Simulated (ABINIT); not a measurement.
## SnH2 (Fm-3m): zone-centre phonons

It takes space group Fm-3m (No. 225, cubic). The conventional cell has a = 5.228 Å, b = 5.228 Å, c = 5.228 Å, α = 90.00°, β = 90.00°, γ = 90.00°. Sn has 8 H at 2.26 Å nearest. Nearest to H lie 4 Sn at 2.26 Å. Farther neighbours are not listed.

```
CELL_PARAMETERS angstrom
0.00000 2.61406 2.61406
2.61406 0.00000 2.61406
2.61406 2.61406 0.00000
ATOMIC_POSITIONS crystal
Sn 0.00000 0.00000 0.00000
H 0.25000 0.25000 0.25000
H 0.75000 0.75000 0.75000
```

| Quantity | Value |
| --- | --- |
| method | DFT LDA, scalar-relativistic, plane waves, HGH norm-conserving pseudopotentials |
| program | ABINIT 10.8.3 |
| settings of one run | cutoff 35 Ha, 8×8×8 k-mesh, nonlocal form Legendre, Gaussian occupations, smearing width 0.01 Ha, q point (0, 0, 0), tolvrs 1.00e-10 |
| notes | The structure was built from a prototype and need not be the compound’s stable phase. The program’s warnings: Pseudopotential file pspxc: 1, not equal TO input ixc: 7 
. These are harmonic frequencies at zero temperature: anharmonic shifts and linewidths and thermal expansion are left out. The HGH files keep few electrons and have no core correction, which is cheap but rough for Sn. In a metal the frequencies hang on the k mesh and the smearing, most of all near Kohn anomalies. |
| space group after relaxation | Fm-3m |
| volume per atom | 11.9 Å³ |
| highest optical zone-centre mode (no LO-TO term) | 761.0 cm⁻¹ |
| lowest optical zone-centre mode | -313.0 cm⁻¹ |
| imaginary optical modes at the zone centre (no q mesh in this session) | yes |

At the LDA level the optical modes of SnH2 (Fm-3m) at the zone centre run from 313i to 761 cm⁻¹, so the structure is a saddle point, with 3 modes beyond 10i cm⁻¹ there. The base run prints -0.51 GPa, mostly the error of a finite basis; the relaxation, with a smoothed and higher cutoff, had brought the cell to rest.

Wall times in the study that this comes from, which may hold more runs than are used here (ABINIT, LDA, SnH2, 3 atoms), on shared hosts:

| run | k-mesh | cutoff | hardware | runs | wall time |
| --- | --- | --- | --- | --- | --- |
| single point | 6×6×6 | 35 Ha | 2 MPI ranks of AMD EPYC (Zen 3) | 1 | 17 s |
| relax cell and atoms | 6×6×6 | 35 Ha | 2 MPI ranks of AMD EPYC (Zen 3) | 2 | 16 s to 2.1 min each |
| relax cell and atoms | 8×8×8 | 43 Ha | 2 MPI ranks of AMD EPYC (Zen 3) | 1 | 99 s |
| single point | 8×8×8 | 35 Ha | 2 MPI ranks of AMD EPYC (Zen 3) | 1 | 23 s |
| zone-centre linear response | 8×8×8 | 35 Ha | 2 MPI ranks of AMD EPYC (Zen 3) | 1 | 2.1 min |
| zone-centre analysis | 8×8×8 | 35 Ha | 1 thread of AMD EPYC (Zen 3) | 2 | 1 to 1.2 s each |

Each time is that of one step. Some steps read the files of earlier runs, which need not all be listed here.

[Host names and launcher messages were left out of these logs when they were recorded.]

[Logs are printed without paths, hosts, clocks, repeated set-up lines and the standing remarks that a program may print on its own settings, such as how far it seeks lower states.]

[Hosts, paths, dates, database ids (printed as entryN), source tags and the programs' standing remarks are cut or masked in the printed files.]
